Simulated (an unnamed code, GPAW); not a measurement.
# Ballistic transport through ethene-1,2-dithiol between two Ni chains, from relaxation to T(E), part 3 of 4

How well does ethene-1,2-dithiol between two Ni chains conduct once its atoms have relaxed, and how much do cheaper levels lose?

GPAW 26.7.0 and the unnamed code; unnamed-code plane waves; relaxation of the junction with the lead ends held; PAW set soft_1 (the session's first sound run).

So far. Step 2 (Relaxation): The relaxation lowered the energy of the cell by 1.64 eV.

## (3) Plane waves, PBE (continued)

Level of this step: unnamed-code plane waves; Landauer transmission by layers, zero bias; PAW set soft_1 (unnamed code).

The electrostatic potential energy of an electron (with the applied field's), less the Fermi level, planar mean oscillates, so the rows of the table below give means over windows of 2.03 Å about each position, cut where the curve ends. Its first 14 maxima inside the range that stand out by 2 % of the span (Å: eV): 1.0: 4.08, 2.2: 4.65, 3.2: 4.07, 4.3: 4.64, 5.4: 4.07, 6.5: 4.63, 7.5: 4.05, 8.7: 4.61, 9.7: 4.03, 10.9: 4.56, 11.9: 3.95, 12.9: 4.35, 13.9: 3.94, 14.9: 4.39. Its first 14 minima: 0.7: 4.03, 1.4: 4.03, 2.9: 4.02, 3.6: 4.02, 5.1: 4.02, 5.8: 4.03, 7.2: 4.00, 7.8: 4.00, 9.4: 3.99, 10.0: 3.98, 11.6: 3.91, 12.3: 3.87, 13.5: 3.87, 14.2: 3.88.

Table of electrostatic potential energy of an electron (with the applied field's), less the Fermi level, planar mean by z; means over each step:

```
z (Å)  electrostatic potential energy of an electron (with the applied field's), less the Fermi level, planar mean (eV)
 1.01                                                                                                              4.23
 3.04                                                                                                              4.23
 5.08                                                                                                              4.23
 7.11                                                                                                              4.23
 9.14                                                                                                              4.22
11.17                                                                                                              4.17
13.20                                                                                                              4.02
15.23                                                                                                              4.05
17.26                                                                                                              3.88
19.29                                                                                                              3.61
21.32                                                                                                              3.91
23.35                                                                                                              4.05
25.38                                                                                                              4.04
27.41                                                                                                              4.10
29.44                                                                                                              4.18
31.47                                                                                                              4.20
33.50                                                                                                              4.22
35.53                                                                                                              4.23
37.56                                                                                                              4.25
```

The valence density, planar mean (density) oscillates, so the rows of the table below give means over windows of 2.17 Å about each position, cut where the curve ends. Its first 14 maxima inside the range that stand out by 2 % of the span (Å: e/Å³): 1.0: 0.287, 3.2: 0.290, 5.4: 0.293, 7.5: 0.295, 9.7: 0.297, 11.9: 0.298, 13.9: 0.295, 15.9: 0.298, 17.5: 0.0461, 19.5: 0.0827, 21.6: 0.0461, 23.2: 0.299, 25.2: 0.296, 27.2: 0.298. Its first 14 minima: 2.2: 0.0162, 4.3: 0.0161, 6.5: 0.0163, 8.7: 0.0162, 10.9: 0.0164, 12.9: 0.0189, 14.9: 0.0173, 16.8: 0.0293, 18.5: 0.0358, 20.6: 0.0357, 22.3: 0.0291, 24.2: 0.0172, 26.2: 0.0189, 28.2: 0.0164.

Valence density, planar mean against z; means over each step:

```
z (Å)  density (e/Å³)  rho spin (e/Å³)
 1.08          0.0986          0.00621
 3.25          0.0986          0.00618
 5.42          0.0987          0.00627
 7.59          0.0986          0.00606
 9.77          0.0987          0.00636
11.93          0.0994          0.00599
14.11           0.100          0.00560
16.27           0.106          0.00399
18.45          0.0498           3.3e-4
20.62          0.0501           3.3e-4
22.79           0.106          0.00399
24.95           0.100          0.00560
27.12          0.0994          0.00600
29.30          0.0987          0.00636
31.46          0.0986          0.00605
33.63          0.0987          0.00627
35.80          0.0986          0.00617
37.98           0.103          0.00660
```

The largest of the program's own error estimates on the conductance is 18 %. T at the Fermi level is 0.211 of 3.5 open channels a spin.

## (4) GPAW, dzp

Localised orbitals split the wire into layers that couple to their neighbours alone, which is what the Green's function method needs; double zeta with polarisation is the usual level for numbers.

This step: GPAW LCAO, PAW setups; Landauer transmission from Green's functions with principal layers (ASE), zero bias (GPAW 26.7.0).

Input file run.py:

```python
import json
import numpy as np
from ase import Atoms
from ase.transport.calculators import TransportCalculator
from gpaw import GPAW, FermiDirac
from gpaw.lcao.tools import get_lcao_hamiltonian
from scipy.linalg import eigh

# The junction with lead layers at both ends, along the third cell vector
device = Atoms(
    ['Ni', 'Ni', 'Ni', 'Ni', 'Ni', 'Ni', 'Ni', 'Ni', 'S', 'H', 'C', 'C', 'H', 'S', 'Ni', 'Ni', 'Ni', 'Ni', 'Ni', 'Ni', 'Ni', 'Ni'],
    positions=[
        [4.67741, 4.50000, 1.08000],
        [4.67741, 4.50000, 3.24000],
        [4.67741, 4.50000, 5.40000],
        [4.67741, 4.50000, 7.56000],
        [4.67741, 4.50000, 9.72000],
        [4.67741, 4.50000, 11.88000],
        [3.66130, 4.28834, 13.85709],
        [4.56715, 4.49758, 15.89525],
        [3.44094, 4.53110, 17.66986],
        [6.14964, 4.51358, 19.07092],
        [4.03140, 4.49103, 19.29220],
        [5.31999, 4.49759, 19.78591],
        [3.20135, 4.46921, 20.00648],
        [5.91213, 4.49252, 21.40820],
        [4.78739, 4.48251, 23.18419],
        [5.70665, 4.42897, 25.22757],
        [4.67741, 4.50000, 27.20808],
        [4.67741, 4.50000, 29.36808],
        [4.67741, 4.50000, 31.52808],
        [4.67741, 4.50000, 33.68808],
        [4.67741, 4.50000, 35.84808],
        [4.67741, 4.50000, 38.00808]],
    cell=[[9.35482, 0.0, 0.0], [0.0, 9.0, 0.0], [0.0, 0.0, 39.08808]],
    pbc=True,
    magmoms=[1.0, 1.0, 1.0, 1.0, 1.0, 1.0, 1.0, 1.0, 0.0, 0.0, 0.0, 0.0, 0.0, 0.0, 1.0, 1.0, 1.0, 1.0, 1.0, 1.0, 1.0, 1.0])

# One principal layer of the lead: the first 5 atoms of the device
lead = Atoms(
    ['Ni', 'Ni', 'Ni', 'Ni', 'Ni'],
    positions=[
        [4.67741, 4.50000, 1.08000],
        [4.67741, 4.50000, 3.24000],
        [4.67741, 4.50000, 5.40000],
        [4.67741, 4.50000, 7.56000],
        [4.67741, 4.50000, 9.72000]],
    cell=[[9.35482, 0.0, 0.0], [0.0, 9.0, 0.0], [0.0, 0.0, 10.8]],
    pbc=True,
    magmoms=[1.0, 1.0, 1.0, 1.0, 1.0])

settings = dict(mode='lcao', basis='dzp', xc='PBE', h=0.18,
                occupations=FermiDirac(0.1), maxiter=250,
                mixer=dict(beta=0.05, nmaxold=8, weight=100.0),
                convergence=dict(density=0.0001))
energies = np.arange(-2, 2 + 1e-9, 0.025)
eta = 0.0001
n1, n2 = 1, 1
# k and -k transmit alike, so half of the mesh across the current serves
mesh = [(i, j) for i in range(n1) for j in range(n2) if (i, j) <= (-i % n1, -j % n2)]
weights = np.array([1 if (i, j) == (-i % n1, -j % n2) else 2 for i, j in mesh]) / (n1 * n2)


def ground_state(atoms, size, txt):
    atoms.calc = GPAW(kpts={'size': size, 'gamma': True}, symmetry={'tolerance': 1e-3}, txt=txt, **settings)
    atoms.get_potential_energy()
    return atoms.calc.get_fermi_level()


def blocks(atoms, fermi, points, nz, cells):
    """H - E_F S and S between cell 0 and the cells above it, at each point across the current."""
    kz = np.arange(nz) / nz
    calc = atoms.calc.fixed_density(kpts=[(*k, z) for k in points for z in kz], symmetry='off', txt=None)
    H, S = get_lcao_hamiltonian(calc)
    H = (H - fermi * S).reshape(len(H), len(points), nz, *S.shape[1:])
    S = S.reshape(H.shape[1:])
    phases = [np.exp(-2j * np.pi * kz * R) / nz for R in cells]
    return [(np.einsum('skzij,z->ksij', H, p), np.einsum('kzij,z->kij', S, p)) for p in phases]


def pair(a, b):
    return np.block([[a, b], [b.T.conj(), a]])


def count_channels(h, s, cells, nk=240):
    """Half the number of times that the lead's bands cross each energy, unfolded to its shortest repeat."""
    b = len(h) // cells
    bands = []
    for k in (np.arange(nk + 1) + 0.5) / nk:
        hk, sk = h[:b, :b].copy(), s[:b, :b].copy()
        for R in range(1, cells):
            phase, block = np.exp(2j * np.pi * k * R), slice(R * b, (R + 1) * b)
            hk += h[:b, block] * phase + (h[:b, block] * phase).T.conj()
            sk += s[:b, block] * phase + (s[:b, block] * phase).T.conj()
        w, u = eigh(sk)
        x = u[:, w > 1e-5] / w[w > 1e-5]**0.5  # drop near-dependent combinations
        bands.append(np.r_[eigh(x.T.conj() @ hk @ x, eigvals_only=True), [1e9] * (w <= 1e-5).sum()])
    below = np.array(bands)[:, :, None] < energies
    return (below[1:] != below[:-1]).sum((0, 1)) / 2


fermi_lead = ground_state(lead, (1, 1, 11), 'lead.txt')
fermi_device = ground_state(device, (1, 1, 2), 'device.txt')
T, channels, eigen, tail, misfit, shifts = [], [], [], 0.0, 0.0, []
for first in range(0, len(mesh), 114):
    points = [(i / n1, j / n2) for i, j in mesh[first:first + 114]]
    (H0k, S0k), (H1k, S1k), (H2k, _) = blocks(lead, fermi_lead, points, 5, range(3))
    [(Hk, Sk)] = blocks(device, fermi_device, points, 2, [0])
    tail = max(tail, abs(H2k).max())
    for H0, S0, H1, S1, H, S in zip(H0k, S0k, H1k, S1k, Hk, Sk):
        n = len(S0)
        # Shift the lead onto the potential of the device's first layer
        shift = ((H[:, 0, 0] - H0[:, 0, 0]) / S0[0, 0]).real.mean()
        shifts.append(shift)
        misfit = max(misfit, abs(H[:, :n, :n] - H0 - shift * S0).max())
        Tk, Ck, Ek = [], [], []
        for s in range(len(H)):
            t = s % len(H0)  # a lead without moments serves both spins
            h1, s1 = pair(H0[t] + shift * S0, H1[t] + shift * S1), pair(S0, S1)
            leads = dict(h1=h1, s1=s1, energies=energies, eta=eta, eta1=eta, eta2=eta)
            calc = TransportCalculator(h=H[s], s=S, eigenchannels=3, **leads)
            Tk.append(calc.get_transmission())
            Ek.append(np.sort(calc.eigenchannels_ne, axis=0)[::-1])
            Ck.append(count_channels(h1, s1, 10))
        T.append(Tk)
        channels.append(Ck)
        eigen.append(Ek)
T, channels = np.array(T), np.array(channels)
mean, open_channels = np.einsum('kse,k->se', T, weights), np.einsum('kse,k->se', channels, weights)

print(f'basis functions: device {len(S)}, principal layer {n}')
print(f'Fermi level: lead {fermi_lead:.4f} eV, device {fermi_device:.4f} eV; lead shifted by {np.mean(shifts):.4f} eV')
print(f'largest coupling past the next layer {tail:.2e} eV, largest misfit of the first layer {misfit:.3f} eV')
print('  E-E_F (eV)   ' + 'T up        T down      channels up  channels down')
for e, t, c in zip(energies, mean.T, open_channels.T):
    print(f'{e:10.3f}  ', *[f'{x:11.4e}' for x in t], *[f'{x:9.4f}' for x in c])

kT = 8.617333e-5 * 300
fine = np.linspace(energies[0], energies[-1], 4001)
both = np.exp(np.interp(fine, energies, np.log(np.maximum(mean.sum(0) * 2 / len(mean), 1e-30))))
fermi = lambda mu: 1 / (1 + np.exp(np.clip((fine - mu) / kT, -200, 200)))
slope = fermi(0) * (1 - fermi(0)) / kT
G = np.trapezoid(both * slope, fine) / 2
seebeck = -np.trapezoid(both * slope * fine, fine) / (2 * G * 300) * 1e6
print(f'conductance at 300 K: {G:.5g} G0 a cell; thermopower {seebeck:.4g} uV/K')
bias = [0.1, 0.2, 0.5, 1.0, 1.5, 2.0]
current = [38.74 * np.trapezoid(both * (fermi(V / 2) - fermi(-V / 2)), fine) for V in bias]
for V, I in zip(bias, current):
    print(f'current from the zero-bias T(E) at {V} V: {I:.5g} uA')
zero = abs(energies).argmin()
json.dump(dict(energies=energies.tolist(), T=mean.tolist(), channels=open_channels.tolist(), G=G, seebeck=seebeck,
               bias=bias, current=current, tail=tail, misfit=misfit, shift=np.mean(shifts), n_device=len(S), n_lead=n,
               fermi=[fermi_lead, fermi_device], energy=device.get_potential_energy(),
               moments=device.get_magnetic_moments().tolist(), mesh=mesh, weights=weights.tolist(),
               T_k=T[:, :, zero].tolist(), eigen=np.array(eigen[0]).tolist()), open('result.json', 'w'))
```

Command:

```bash
OMP_NUM_THREADS=1 OPENBLAS_NUM_THREADS=1 python run.py
```

Numbers of over 12 decimals in the logs are rounded to 6 here.

What it wrote:

```text
basis functions: device 494, principal layer 135
Fermi level: lead -3.5240 eV, device -3.4589 eV; lead shifted by 0.0046 eV
largest coupling past the next layer 1.00e-05 eV, largest misfit of the first layer 0.126 eV
  E-E_F (eV)   T up        T down      [channel counts left out]
    -2.000    5.9540e-01  1.6700e-02
    -1.975    6.3486e-01  1.6503e-02
    -1.950    6.8710e-01  1.6337e-02
    -1.925    7.5079e-01  1.6088e-02
    -1.900    8.2285e-01  1.5121e-02
    -1.875    8.9816e-01  3.0010e-02
    -1.850    9.7038e-01  3.9598e-02
    -1.825    1.0335e+00  5.0135e-02
    -1.800    1.0836e+00  6.2381e-02
    -1.775    1.1188e+00  7.4545e-02
    -1.750    1.1383e+00  8.3788e-02
    -1.725    1.1401e+00  8.8014e-02
    -1.700    1.1197e+00  8.7276e-02
    -1.675    1.0699e+00  8.3246e-02
    -1.650    9.8395e-01  7.7842e-02
    -1.625    8.6320e-01  7.2389e-02
[...]
1.825    8.5016e-02  6.8872e-03
     1.850    1.9868e-02  1.7274e-02
     1.875    5.7195e-03  5.4214e-02
     1.900    1.9341e-03  2.3252e-01
     1.925    7.3002e-04  7.9271e-01
     1.950    2.9255e-04  8.2026e-01
     1.975    1.0358e-04  1.7375e-01
     2.000    3.5147e-03  2.1299e-02
conductance at 300 K: 0.23242 G0 a cell; thermopower -16.32 uV/K
current from the zero-bias T(E) at 0.1 V: 1.9066 uA
current from the zero-bias T(E) at 0.2 V: 4.3422 uA
current from the zero-bias T(E) at 0.5 V: 12.318 uA
current from the zero-bias T(E) at 1.0 V: 19.249 uA
current from the zero-bias T(E) at 1.5 V: 27.613 uA
current from the zero-bias T(E) at 2.0 V: 36.723 uA
```

Numbers from this step:

```yaml
conductance: 0.2324 G₀
largest_coupling_past_the_next_principal_layer: 1.00e-5 eV
largest_misfit_of_the_first_principal_layer: 0.1259 eV
shift_that_aligns_the_lead: 0.004553 eV
basis_functions_of_the_junction: 494
basis_functions_of_a_principal_layer: 135
transmission_at_the_fermi_level_spin_up: 0.001254
transmission_at_the_fermi_level_spin_down: 0.3911
```

Each spin. The transmission, zone mean by energy, zero at the Fermi level:

```
energy (eV)  T, spin up  T, spin down
     -2.000       0.595        0.0167
     -1.900       0.823        0.0151
     -1.800        1.08        0.0624
     -1.725        1.14        0.0880
     -1.700        1.12        0.0873
     -1.600       0.726        0.0675
     -1.500       0.218        0.0554
     -1.400       0.113        0.0521
     -1.300       0.184        0.0610
     -1.200       0.481         0.224
     -1.100        1.71         0.239
     -1.000       0.494         0.522
     -0.900       0.989         0.618
     -0.800      0.0420         0.507
     -0.700      0.0227         0.330
     -0.600      0.0219         0.628
     -0.575      0.0196          1.19
     -0.500      0.0142         0.634
     -0.400     0.00936         0.167
     -0.300     0.00632         0.309
     -0.225     0.00487          1.02
     -0.200     0.00452         0.903
     -0.100     0.00481         0.592
      0.000     0.00125         0.391
      0.100     0.00107          1.00
      0.200      7.8e-4         0.468
      0.300      5.5e-4         0.172
      0.400      3.7e-4         0.241
      0.500      2.4e-4         0.921
      0.600      1.5e-4         0.179
      0.700      8.0e-5        0.0114
      0.800      3.4e-5       0.00523
      0.900      6.7e-6       0.00296
      1.000      4.9e-7       0.00181
      1.100      2.1e-5       0.00115
      1.200      8.5e-5        7.2e-4
      1.300      2.4e-4        4.4e-4
      1.400      6.1e-4        2.3e-4
      1.500     0.00175        8.2e-5
      1.600     0.00749        4.8e-7
      1.700       0.109        1.9e-4
      1.775       0.781       0.00154
      1.800       0.380       0.00314
      1.900     0.00193         0.233
      2.000     0.00351        0.0213
```

Not self-consistent under bias; the bias window is split evenly. Current through one cell, from the zero-bias transmission against bias:

```
bias (V)  current through one cell, from the zero-bias transmission (μA)
   0.100                                                            1.91
   0.200                                                            4.34
   0.500                                                            12.3
   1.000                                                            19.2
   1.500                                                            27.6
   2.000                                                            36.7
```

Transmission of the three most open eigenchannels against energy, zero at the Fermi level:

```
energy (eV)  channel 1 up  channel 2 up  channel 3 up  channel 1 down  channel 2 down  channel 3 down
    -2.0000         0.527        0.0678        1.6e-4          0.0167         8.5e-12               0
    -1.7500         0.995         0.141       0.00174          0.0838          1.4e-6          1.6e-8
    -1.5000         0.110        0.0976        0.0106          0.0553          8.9e-6          7.2e-8
    -1.2500         0.139        0.0898        0.0113           0.132          0.0577          2.9e-4
    -1.0000         0.441        0.0339        0.0182           0.396           0.123         0.00192
    -0.7500        0.0207        7.8e-4        4.4e-6           0.319          0.0903         0.00418
    -0.5000        0.0142       2.5e-11             0           0.497           0.134         0.00235
    -0.2500       0.00528       2.4e-11             0           0.836          0.0289         0.00707
     0.0000       0.00125       2.6e-11             0           0.385         0.00444         0.00158
     0.2500        6.6e-4       2.7e-11             0           0.203          0.0238          2.3e-5
     0.5000        2.4e-4       3.6e-11             0           0.896          0.0247          1.6e-7
     0.7500        5.5e-5       8.9e-11             0         0.00736         8.0e-12         5.4e-12
     1.0000        4.8e-7        7.0e-9             0         0.00181         5.9e-12               0
     1.2500        1.4e-4       2.6e-11             0          5.7e-4         9.7e-12               0
     1.5000       0.00175       7.3e-12             0          8.2e-5         6.4e-11               0
     1.7500         0.679       4.5e-12             0          7.8e-4         2.2e-11               0
     2.0000       0.00228       0.00122        1.5e-5          0.0213         3.7e-12               0
```

Site moment by atom:

```
atom  site moment (μB)
 Ni1              1.20
 Ni2              1.21
 Ni3              1.20
 Ni4              1.20
 Ni5              1.22
 Ni6              1.17
 Ni7              1.10
 Ni8              0.90
  S9              0.05
 H10              0.00
 C11              0.01
 C12              0.01
 H13              0.00
 S14              0.05
Ni15              0.90
Ni16              1.10
Ni17              1.17
Ni18              1.22
Ni19              1.20
Ni20              1.20
Ni21              1.21
Ni22              1.20
```

At the Fermi level T is 0.196 against 0.211 in plane waves. Couplings past the next layer reach 1.0e-5 eV, small enough to drop; the matrix elements of the cell's first layer differ from the bulk lead's by up to 0.13 eV. That layer keeps its own values in the calculation, and only beyond it is the lead taken as perfect. The Fermi levels of lead and junction count from different zeros of potential, one for each periodic cell; with both set to zero, the small remaining shift is what aligns them. By hand: G = 0.2324 × 77.48 μS = 18.0 μS, a resistance of 55.5 kΩ; at 0.1 V a linear junction would pass 1.80 μA, and the integral over the bias window gives 1.91 μA.

## (5) GPAW, szp

The second zeta is dropped, the polarisation orbitals stay.

Changes to run.py since step 4:

```diff
@@ -51,3 +51,3 @@
 
-settings = dict(mode='lcao', basis='dzp', xc='PBE', h=0.18,
+settings = dict(mode='lcao', basis='szp(dzp)', xc='PBE', h=0.18,
                 occupations=FermiDirac(0.1), maxiter=250,
```

What it wrote:

```text
gpaw.KohnShamConvergenceError
```

No converged result was reached; the numbers in the log don't describe the system.

(Part 3 of 4 ends here.)

[Logs are printed without paths, hosts, clocks, repeated set-up lines and the standing remarks that a program may print on its own settings, such as how far it seeks lower states.]

[Hosts, paths, dates, database ids (printed as entryN), source tags and the programs' standing remarks are cut or masked in the printed files.]
